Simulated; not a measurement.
# Simulated STM of 2 layers of KF on Pd(100), part 2 of 3

What would an STM show on 2 layers of KF on Pd(100) at several biases?

Plane-wave DFT, PBE-D3(BJ), built-in PAW (the session's first sound run).

So far, work function, upper face (eV): step 2 (relaxing the slab) 3.36.

## (3) Band densities for the images

This step: plane-wave DFT, PBE-D3(BJ), built-in PAW; Tersoff-Hamann images.

In the Tersoff-Hamann model the current follows the density of the states between the Fermi level and the bias, at the tip's place. That density is a faint tail, so the mesh is dense, empty bands are added and converged tightly, and narrow windows give the spectrum.

The input, input.yaml:

```yaml
crystal:
  lattice:
    - [3.78302128, 0.0, 0.0]
    - [0.0, 3.78302128, 0.0]
    - [0.0, 0.0, 28.11]
  atoms:
    - { symbol: Pd, position: [0.0, 0.5, 0.3023834934] }
    - { symbol: Pd, position: [0.5, 0.0, 0.3023834934] }
    - { symbol: Pd, position: [0.0, 0.0, 0.3715759516] }
    - { symbol: Pd, position: [0.5, 0.5, 0.3715759516] }
    - { symbol: Pd, position: [0.0, 0.5, 0.4439178857] }
    - { symbol: Pd, position: [0.5, 0.0, 0.4439178857] }
    - { symbol: Pd, position: [0.0, 0.0, 0.5121184407] }
    - { symbol: Pd, position: [0.5, 0.5, 0.5208578574] }
    - { symbol: F, position: [0.5, 0.5, 0.6183598371] }
    - { symbol: K, position: [0.0, 0.0, 0.6194726904] }
    - { symbol: F, position: [0.0, 0.0, 0.7133807089] }
    - { symbol: K, position: [0.5, 0.5, 0.7133215331] }
kpoints:
  mp_grid: { grid: [16, 16, 1] }
hamiltonian:
  xc: pbe
  dispersion: d3bj
scf:
  occupations: { method: fermi_dirac, width: 0.05 }
  convergence: { dr2_threshold: 1.0e-09 }
  n_extra_bands: 25
efield:
  axis: 3
  dipole_correction: true
  ramp_position: 0.97
  ramp_width: 0.06
output:
  band_densities:
    - { e_range: [-0.1, 0] }
    - { e_range: [-0.5, 0] }
    - { e_range: [-1.0, 0] }
    - { e_range: [0, 0.1] }
    - { e_range: [0, 0.5] }
    - { e_range: [0, 1.0] }
    - { e_range: [-2.0, -1.8] }
    - { e_range: [-1.8, -1.6] }
    - { e_range: [-1.6, -1.4] }
    - { e_range: [-1.4, -1.2] }
    - { e_range: [-1.2, -1.0] }
    - { e_range: [-1.0, -0.8] }
    - { e_range: [-0.8, -0.6] }
    - { e_range: [-0.6, -0.4] }
    - { e_range: [-0.4, -0.2] }
    - { e_range: [-0.2, 0.0] }
    - { e_range: [0.0, 0.2] }
    - { e_range: [0.2, 0.4] }
    - { e_range: [0.4, 0.6] }
    - { e_range: [0.6, 0.8] }
    - { e_range: [0.8, 1.0] }
    - { e_range: [1.0, 1.2] }
    - { e_range: [1.2, 1.4] }
    - { e_range: [1.4, 1.6] }
    - { e_range: [1.6, 1.8] }
    - { e_range: [1.8, 2.0] }
  band_residual_tolerance: 0.0001
  dos: { projected: true, e_range: [-5, 4] }
  write_potential: true
  write_density: true
  volumetric_format: npy
basis:
  ecutwfc: "600 eV"
```

On the command line:

```
$ dft run input.yaml --threads 4 --pin off --max-ram 6144MiB --backend cpu --events-out ev --progress --plain --runs-dir out
```

Numbers of over 12 decimals in the logs are rounded to 6 here.

Log:

```text
[...]
Crystal: 12 atoms, lattice volume = 402.289 Å³
Basis set: ecut = 600 eV, 13481 PW (Γ)
Bands: 113, of which v1, the nominal top of the filled ones, is band 88 counted from 1 (87 counted from 0)
Symmetry: 8 space group operations
[...]
k-points: 45 of 256
[...]
SCF iter   1: F=—  HF=-60482.093963 eV  |F-HF|=—  |Δ(HF+E_count)|=         —  Δρ=8.60e-3  dr2=2.37e0  ethr=1.77e-3  p=0.146 e·Å  D=6.57e-2 V/Å  ΔV_dip=-1.85 eV  dr2_dipole=3.85e-1  V_vac-E_F(+/−)=2.96/4.81 eV  ⟨swp⟩=7.0  Hψ=22107  notcnv=0  defer=447
[...]
SCF iter  16: F=-60482.029686 eV  HF=-60482.029686 eV  |F-HF|=2.04e-10  |Δ(HF+E_count)|=  3.20e-10  Δρ=2.28e-7  dr2=3.73e-10  ethr=1.00e-12  p=0.138 e·Å  D=6.23e-2 V/Å  ΔV_dip=-1.75 eV  dr2_dipole=3.59e-12  V_vac-E_F(+/−)=3.38/5.13 eV  ⟨swp⟩=20.3  Hψ=23877  notcnv=0
SCF 1 converged in 16 iterations: F = -60482.029686 eV  dr2 = 3.73e-10
[...]
SCF converged after 16 iterations
Free energy (F): -60482.029686 eV
[...]
Internal energy: -60481.888693 eV  (E = F + TS)
E sigma→0 (E₀):  -60481.959189 eV
Entropy (-TS):   -0.140993 eV (-11.749 meV/atom)
Fermi energy:    4.391756 eV
Dipole field:    D = 0.062275 V/Å  (p = 0.138450 e·Å, saw-weighted, corrected)
Work function:   Φ+ = 3.3834 eV   Φ− = 5.1339 eV
[...]
--- Band table (eV; the first three rows and the last of 45) ---
  k-point 0: bands = [... 84 lower, 4.4556, 4.4987, 4.4987, 4.9256, 4.9715, 5.1953, 5.2338, 5.5192, ... 21 higher]
  k-point 1: bands = [... 84 lower, 4.4257, 4.4599, 4.4921, 4.8337, 4.8936, 5.1202, 5.1529, 5.6425, ... 21 higher]
  k-point 2: bands = [... 84 lower, 4.3367, 4.4708, 4.4730, 4.5345, 4.7017, 4.9245, 4.9710, 5.9567, ... 21 higher]
  k-point 44: bands = [... 84 lower, 4.1473, 4.1473, 4.2238, 4.2466, 6.0727, 6.2194, 6.2194, 6.3463, ... 21 higher]
--- Band densities, each state counted as filled ---
  window                                       electrons  max residual (eV)  cut levels
  e_range: [-0.1, 0]                            1.664062             4.7e-6           0
  e_range: [-0.5, 0]                            9.210938             4.7e-6           0
  e_range: [-1, 0]                             18.601562             4.7e-6           0
  e_range: [0, 0.1]                             1.992188             7.1e-6           0
  e_range: [0, 0.5]                             4.101562             9.5e-6           0
  e_range: [0, 1]                               5.351562             3.8e-5           0
  e_range: [-2, -1.8]                           2.914062             2.1e-6           0
  e_range: [-1.8, -1.6]                         3.257812             2.1e-6           0
  e_range: [-1.6, -1.4]                         3.789062             2.1e-6           0
  e_range: [-1.4, -1.2]                         2.968750             2.1e-6           0
  e_range: [-1.2, -1]                           3.070312             2.1e-6           0
  e_range: [-1, -0.8]                           3.945312             2.1e-6           0
  e_range: [-0.8, -0.6]                         3.351562             2.0e-6           0
  e_range: [-0.6, -0.4]                         3.976562             2.1e-6           0
  e_range: [-0.4, -0.2]                         3.851562             2.0e-6           0
  e_range: [-0.2, 0]                            3.476562             4.7e-6           0
  e_range: [0, 0.2]                             2.695312             7.7e-6           0
  e_range: [0.2, 0.4]                           1.062500             9.5e-6           0
  e_range: [0.4, 0.6]                           0.671875             1.1e-5           0
  e_range: [0.6, 0.8]                           0.437500             3.3e-5           0
  e_range: [0.8, 1]                             0.484375             3.8e-5           0
  e_range: [1, 1.2]                             0.289062             1.7e-5           0
  e_range: [1.2, 1.4]                           0.500000             2.1e-5           0
  e_range: [1.4, 1.6]                           0.500000             2.2e-5           0
  e_range: [1.6, 1.8]                           0.289062             1.8e-5           0
  e_range: [1.8, 2]                             0.554688             2.5e-5           0
```

It took 1.7 min on 4 threads of Intel Xeon Platinum 8488C (Sapphire Rapids), shared host; peak memory 4.1 GiB; 6.6 min of CPU time.

Numbers from this step:

| Property | Result |
| --- | --- |
| energy at zero smearing | -60481.9592 eV |
| work function, upper face | 3.383 eV |
| work function, lower face | 5.134 eV |
| dipole along the normal | 0.1384 e·Å |
| decay constant at -0.1 V | 0.9569 Å⁻¹ |
| decay constant at -0.5 V | 1.037 Å⁻¹ |
| decay constant at -1 V | 1.066 Å⁻¹ |
| decay constant at +0.1 V | 0.9531 Å⁻¹ |
| decay constant at +0.5 V | 0.9473 Å⁻¹ |
| decay constant at +1 V | 0.9383 Å⁻¹ |
| step between the vacuum levels | -1.751 eV |

Tip height over the top atom over a1 and a2. Constant current at the density 1.609e-06 e/Å^3, sample bias +1 V.

Ten even steps from '0' (2.94 Å) to '9' (3.12 Å):
```
1111100000001111
1111111111111111
1111223333322111
1112344555443211
0012456777654210
0013467888764310
0013578999875310
0013578999875310
0013578999875310
0013467888764310
0012456777654210
1112344555443211
1111223333322111
1111111111111111
1111100000001111
2111100000001111
```
Columns: a1 from 0 to 0.938; rows upwards: a2 from 0 to 0.938.

Tip height over the top atom over a1 and a2. Constant current at the density 3.805e-08 e/Å^3, sample bias +1 V.

Values in Å, 16 rows by 16 columns:
```
4.995 4.994 4.993 4.993 4.993 4.994 4.995 4.995 4.995 4.995 4.995 4.994 4.993 4.993 4.993 4.994
4.993 4.993 4.993 4.994 4.995 4.996 4.997 4.998 4.998 4.998 4.997 4.996 4.995 4.994 4.993 4.993
4.992 4.993 4.994 4.995 4.997 4.999 5.001 5.002 5.002 5.002 5.001 4.999 4.997 4.995 4.994 4.993
4.992 4.993 4.995 4.997 5.000 5.003 5.005 5.006 5.007 5.006 5.005 5.003 5.000 4.997 4.995 4.993
4.993 4.994 4.996 4.999 5.003 5.006 5.009 5.010 5.011 5.010 5.009 5.006 5.003 4.999 4.996 4.994
4.994 4.995 4.997 5.001 5.005 5.009 5.012 5.014 5.015 5.014 5.012 5.009 5.005 5.001 4.997 4.995
4.994 4.995 4.998 5.002 5.006 5.010 5.014 5.017 5.018 5.017 5.014 5.010 5.006 5.002 4.998 4.995
4.995 4.995 4.998 5.002 5.007 5.011 5.015 5.018 5.020 5.018 5.015 5.011 5.007 5.002 4.998 4.995
4.994 4.995 4.998 5.002 5.006 5.010 5.014 5.017 5.018 5.017 5.014 5.010 5.006 5.002 4.998 4.995
4.994 4.995 4.997 5.001 5.005 5.009 5.012 5.014 5.015 5.014 5.012 5.009 5.005 5.001 4.997 4.995
4.993 4.994 4.996 4.999 5.003 5.006 5.009 5.010 5.011 5.010 5.009 5.006 5.003 4.999 4.996 4.994
4.992 4.993 4.995 4.997 5.000 5.003 5.005 5.006 5.007 5.006 5.005 5.003 5.000 4.997 4.995 4.993
4.992 4.993 4.994 4.995 4.997 4.999 5.001 5.002 5.002 5.002 5.001 4.999 4.997 4.995 4.994 4.993
4.993 4.993 4.993 4.994 4.995 4.996 4.997 4.998 4.998 4.998 4.997 4.996 4.995 4.994 4.993 4.993
4.995 4.994 4.993 4.993 4.993 4.994 4.995 4.995 4.995 4.995 4.995 4.994 4.993 4.993 4.993 4.994
4.996 4.995 4.993 4.992 4.992 4.993 4.994 4.994 4.995 4.994 4.994 4.993 4.992 4.992 4.993 4.995
```
Columns: a1 from 0 to 0.938; rows upwards: a2 from 0 to 0.938.

Tip height over the top atom over a1 and a2. Constant current at the density 4.719e-07 e/Å^3, sample bias -0.5 V.

Values in Å, 16 rows by 16 columns:
```
2.95 2.95 2.94 2.93 2.92 2.91 2.90 2.90 2.90 2.90 2.90 2.91 2.92 2.93 2.94 2.95
2.94 2.94 2.94 2.94 2.93 2.94 2.94 2.94 2.94 2.94 2.94 2.94 2.93 2.94 2.94 2.94
2.93 2.93 2.94 2.94 2.96 2.97 2.99 3.00 3.00 3.00 2.99 2.97 2.96 2.94 2.94 2.93
2.91 2.92 2.93 2.96 2.99 3.02 3.04 3.06 3.06 3.06 3.04 3.02 2.99 2.96 2.93 2.92
2.90 2.91 2.94 2.97 3.02 3.06 3.09 3.11 3.12 3.11 3.09 3.06 3.02 2.97 2.94 2.91
2.89 2.90 2.94 2.99 3.04 3.09 3.13 3.15 3.16 3.15 3.13 3.09 3.04 2.99 2.94 2.90
2.88 2.90 2.94 3.00 3.06 3.11 3.15 3.17 3.18 3.17 3.15 3.11 3.06 3.00 2.94 2.90
2.88 2.90 2.94 3.00 3.06 3.12 3.16 3.18 3.19 3.18 3.16 3.12 3.06 3.00 2.94 2.90
2.88 2.90 2.94 3.00 3.06 3.11 3.15 3.17 3.18 3.17 3.15 3.11 3.06 3.00 2.94 2.90
2.89 2.90 2.94 2.99 3.04 3.09 3.13 3.15 3.16 3.15 3.13 3.09 3.04 2.99 2.94 2.90
2.90 2.91 2.94 2.97 3.02 3.06 3.09 3.11 3.12 3.11 3.09 3.06 3.02 2.97 2.94 2.91
2.91 2.92 2.93 2.96 2.99 3.02 3.04 3.06 3.06 3.06 3.04 3.02 2.99 2.96 2.93 2.92
2.93 2.93 2.94 2.94 2.96 2.97 2.99 3.00 3.00 3.00 2.99 2.97 2.96 2.94 2.94 2.93
2.94 2.94 2.94 2.94 2.93 2.94 2.94 2.94 2.94 2.94 2.94 2.94 2.93 2.94 2.94 2.94
2.95 2.95 2.94 2.93 2.92 2.91 2.90 2.90 2.90 2.90 2.90 2.91 2.92 2.93 2.94 2.95
2.95 2.95 2.94 2.93 2.91 2.90 2.89 2.88 2.88 2.88 2.89 2.90 2.91 2.93 2.94 2.95
```
Columns: a1 from 0 to 0.938; rows upwards: a2 from 0 to 0.938.

Tip height over the top atom over a1 and a2. Constant current at the density 7.470e-09 e/Å^3, sample bias -0.5 V.

Ten even steps from '0' (4.982 Å) to '9' (5.040 Å):
```
0000001111100000
0000112222211000
0001223333322100
0012345555543210
0012456777654210
0123567888765321
1123578999875321
1123578999875321
1123578999875321
0123567888765321
0012456777654210
0012345555543210
0001223333322100
0000112222211000
0000001111100000
0000000111000000
```
Columns: a1 from 0 to 0.938; rows upwards: a2 from 0 to 0.938.

Density over a1 and a2. Constant height 5 Å over the top atom, sample bias +1 V.

Ten even steps from '_' (3.75 × 1e-8 e/Å³) to '@' (3.95 × 1e-8 e/Å³):
```
________________..______________
__________......::......________
________..::::------::::..______
______..::--====++====--::..____
____..::--==++******++==--::..__
____..::==++####%%####++==::..__
____..--==**##@@@@@@##**==--..__
__..::--++**%%@@@@@@%%**++--::..
____..--==**##@@@@@@##**==--..__
____..::==++####%%####++==::..__
____..::--==++******++==--::..__
______..::--====++====--::..____
________..::::------::::..______
__________......::......________
________________..______________
..______________________________
```
Columns: a1 from 0 to 0.938; rows upwards: a2 from 0 to 0.938.

Local density of states 4 A over the top atom against energy, zero at the Fermi level; values in e/(Å³ eV):

| energy (eV) | mean over the cell | over F (atom 11) | over K (atom 12) |
| --- | --- | --- | --- |
| -1.90 | 6.6e-8 | 7.6e-8 | 6.2e-8 |
| -1.70 | 1.9e-8 | 2.7e-8 | 1.5e-8 |
| -1.50 | 8.1e-8 | 9.4e-8 | 7.8e-8 |
| -1.30 | 6.6e-8 | 8.1e-8 | 5.8e-8 |
| -1.10 | 1.3e-7 | 1.6e-7 | 1.2e-7 |
| -0.90 | 1.1e-7 | 1.2e-7 | 1.1e-7 |
| -0.70 | 1.4e-7 | 1.4e-7 | 1.5e-7 |
| -0.50 | 1.3e-7 | 1.3e-7 | 1.5e-7 |
| -0.30 | 1.0e-7 | 9.5e-8 | 1.3e-7 |
| -0.10 | 1.2e-7 | 1.1e-7 | 1.4e-7 |
| -0.05 | 1.7e-7 | 1.6e-7 | 1.8e-7 |
| 0.05 | 4.5e-7 | 4.3e-7 | 5.0e-7 |
| 0.10 | 2.9e-7 | 2.8e-7 | 3.2e-7 |
| 0.30 | 3.3e-7 | 3.2e-7 | 3.6e-7 |
| 0.50 | 2.8e-7 | 2.7e-7 | 3.0e-7 |
| 0.70 | 1.0e-7 | 9.6e-8 | 1.2e-7 |
| 0.90 | 2.6e-7 | 2.6e-7 | 2.9e-7 |
| 1.10 | 4.7e-7 | 4.6e-7 | 5.0e-7 |
| 1.30 | 3.5e-6 | 3.4e-6 | 3.6e-6 |
| 1.50 | 2.4e-6 | 2.4e-6 | 2.5e-6 |
| 1.70 | 4.6e-6 | 4.5e-6 | 4.7e-6 |
| 1.90 | 5.9e-6 | 5.8e-6 | 6.1e-6 |

States from 0 to 1 eV. Table of planar mean of the window's density by height over the top atom:

| height over the top atom (Å) | planar mean of the window's density (e/Å³) |
| --- | --- |
| 1.50 | 1.8e-5 |
| 1.75 | 1.3e-5 |
| 2.00 | 8.8e-6 |
| 2.25 | 5.9e-6 |
| 2.50 | 3.9e-6 |
| 2.75 | 2.5e-6 |
| 3.00 | 1.6e-6 |
| 3.25 | 1.0e-6 |
| 3.50 | 6.5e-7 |
| 3.75 | 4.1e-7 |
| 4.00 | 2.5e-7 |
| 4.25 | 1.6e-7 |
| 4.50 | 9.8e-8 |
| 4.75 | 6.1e-8 |
| 5.00 | 3.8e-8 |
| 5.25 | 2.4e-8 |
| 5.50 | 1.5e-8 |
| 5.75 | 9.5e-9 |
| 6.00 | 6.1e-9 |
| 6.25 | 4.0e-9 |
| 6.50 | 2.7e-9 |
| 6.75 | 2.0e-9 |

Projected DOS per atom over height of the atomic layer and energy from the Fermi level. Layers: Pd2 Pd2 Pd2 Pd2 KF KF from below.

Ten even steps from '_' (0.0 states/eV) to '@' (5.0 states/eV), each cell a mean:
```
____________
____________
____________
____________
____________
____________
____________
____________
____________
::--::::____
========____
==----++____
==::--==____
==----++____
==::::--____
==--====____
--------==@@
::------##==
------==..__
::----::____
::====..____
..++--______
```
Columns: height of the atomic layer (Å) from 8.5 to 20.1 (not evenly spaced); rows upwards: energy from the Fermi level (eV) from -4.97 to 3.92.

Band density in the ca plane at fractional y = 0.000, with atoms of Pd and K and F within 0.2 Å of it.

Ten steps, logarithmic in the rise over the least value, from '0' (0.00 Å⁻³) to '9' (0.14 Å⁻³), each cell a mean:
```
37999520000379985310000000000000000000000000
26777411211257764210000000000000000000000000
12333125554123432100000000000000000000000000
31110158887311111000000000000000000000000000
31000158997410000000000000000000000000000000
31000158997410000000000000000000000000000000
21221146776212221000000000000000000000000000
14555313332145553100000000000000000000000000
37888510000368875210000000000000000000000000
37998520000479985310000000000000000000000000
```
Columns run along c (16.0 Å, from fractional 0.33 to 0.90 of the cell), rows up along a (3.8 Å). Atoms in or near the plane, at fractional coordinates: Pd at (0.37, 0.00), Pd at (0.44, 0.50), Pd at (0.51, 0.00), K at (0.62, 0.00), F at (0.71, 0.00).

Band density in the ca plane at fractional y = 0.000, with atoms of Pd and K and F within 0.2 Å of it.

Values in Å⁻³, 6 rows by 16 columns, each cell a mean:
```
0.01 0.05 0.41 0.09 0.01 0.05 0.46 0.09 0.00 0.00 0.00 0.00 0.00 0.00 0.00 0.00
0.15 0.04 0.05 0.02 0.13 0.03 0.06 0.02 0.00 0.00 0.00 0.00 0.00 0.00 0.00 0.00
0.57 0.18 0.00 0.06 0.52 0.15 0.01 0.00 0.00 0.00 0.00 0.00 0.00 0.00 0.00 0.00
0.46 0.13 0.01 0.04 0.41 0.11 0.01 0.01 0.00 0.00 0.00 0.00 0.00 0.00 0.00 0.00
0.06 0.02 0.13 0.03 0.05 0.02 0.15 0.04 0.00 0.00 0.00 0.00 0.00 0.00 0.00 0.00
0.00 0.07 0.52 0.12 0.00 0.07 0.54 0.11 0.00 0.00 0.00 0.00 0.00 0.00 0.00 0.00
```
Columns run along c (16.0 Å, from fractional 0.29 to 0.85 of the cell), rows up along a (3.8 Å). Atoms in or near the plane, at fractional coordinates: Pd at (0.30, 0.50), Pd at (0.37, 0.00), Pd at (0.44, 0.50), Pd at (0.51, 0.00), K at (0.62, 0.00), F at (0.71, 0.00).

Band density in the ca plane at fractional y = 0.000, with atoms of Pd and K and F within 0.2 Å of it.

Ten steps, logarithmic in the rise over the least value, from '0' (0.0 Å⁻³) to '9' (1.5 Å⁻³), each cell a mean:
```
11124799852000158998531000000000000000000000
33222577632232136776421000000000000000000000
56642244323566323443211000000000000000000000
89874111125798631111110000000000000000000000
99985100136899742111100000000000000000000000
99984100126898741111110000000000000000000000
78753123224687522332210000000000000000000000
44422466522344224665321000000000000000000000
21114688742111147987531000000000000000000000
11125899862000258998631001010000000000000000
```
Columns run along c (16.0 Å, from fractional 0.29 to 0.85 of the cell), rows up along a (3.8 Å). Atoms in or near the plane, at fractional coordinates: Pd at (0.30, 0.50), Pd at (0.37, 0.00), Pd at (0.44, 0.50), Pd at (0.51, 0.00), K at (0.62, 0.00), F at (0.71, 0.00).

By hand: a state at energy E under a flat barrier decays with κ = 0.512 √(barrier in eV) Å⁻¹. For the window at +0.1 V the mean barrier is 3.38 − (+0.05) = 3.33 eV, so κ = 0.94 Å⁻¹ for states at the zone centre; the fit gives 0.95 Å⁻¹. The two agree.

Over the biases and setpoints the corrugation runs from 0.027 to 0.31 Å.

[end of part 2 of 3]

[Logs are printed without paths, hosts, clocks, repeated set-up lines and the standing remarks that a program may print on its own settings, such as how far it seeks lower states.]

[Hosts, paths, dates, database ids (printed as entryN), source tags and the programs' standing remarks are cut or masked in the printed files.]
